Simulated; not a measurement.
## alpha-Ga2Se3 ferroelectric layer monolayer: gap against applied field, fitted and tested on a withheld row

System: alpha-Ga2Se3 ferroelectric layer monolayer, 3 Se and 2 Ga in the cell. Cell as run: a = 3.791, b = 3.791, c = 24.341 Å, angles 90.0, 90.0, 120.0°, 5 atoms. From the study “Alpha-Ga2Se3 ferroelectric layer monolayer in a perpendicular field”.

Method: plane-wave DFT, PBE-D3(BJ), built-in PAW; response to a field along the normal, atoms held. Semilocal functionals give gaps that are too small, and excitons are not included. Spin-orbit coupling is left out.

The smaller of the gaps on the path and on the k-mesh, counted as 0 under 0.03 eV.

Results; the value marked ? is withheld:

| applied field (V/Å) | gap (eV) |
| --- | --- |
| -0.05 | ? |
| 0 | 1.0393 |
| 0.05 | 1.0263 |
| 0.1 | 1.0131 |
| 0.2 | 0.9860 |
| 0.3 | 0.9583 |

Fit the rows given and predict the gap at applied field = -0.05 V/Å.

**Law.** A field shifts band edges to first order where they sit on different layers and to second order through mixing, so the gap is fitted as a parabola in the field. In symbols, E_g = c0 + c1 F + c2 F², with gap in eV.

**Fit.** Least squares on 5 rows gives c0 = 1.03932, c1 = -0.258852 and c2 = -0.037591.

```
applied field (V/Å)  computed      fit  computed − fit
                  0    1.0393  1.03932        -0.00002
               0.05    1.0263  1.02628         0.00002
                0.1    1.0131  1.01306         0.00004
                0.2    0.9860  0.98605        -0.00005
                0.3    0.9583  0.95828         0.00002
```

The linear term is -0.259 eV per V/Å and the quadratic one -0.0376 eV per (V/Å)².

**Prediction.** At applied field = -0.05 V/Å the law predicts 1.05217 eV. The computed value is 1.0522 eV, within one unit of its last digit of the prediction. The row lies beyond the fitted rows, so this is an extrapolation. The miss is of the size of the rounding of the printed values.

Measured cost of this study's runs, whether or not they are used above (PBE-D3(BJ), Ga2Se3, 5 atoms, k-mesh 12×12×1, cutoff 420 eV), all on 4 threads of Arm Neoverse N1, shared host:

| run | runs | wall time |
| --- | --- | --- |
| SCF, bands and DOS | 2 | 54 to 62 s each |
| SCF and bands | 4 | 42 to 43 s each |

[Logs are printed without paths, hosts, clocks, repeated set-up lines and the standing remarks that a program may print on its own settings, such as how far it seeks lower states.]

[Hosts, paths, dates, database ids (printed as entryN), source tags and the programs' standing remarks are cut or masked in the printed files.]

[Maps of the electrostatic potential energy from the program leave out the sawtooth potential of an applied field or a dipole correction, so their vacuum need not be flat; planar profiles and work functions include it.]
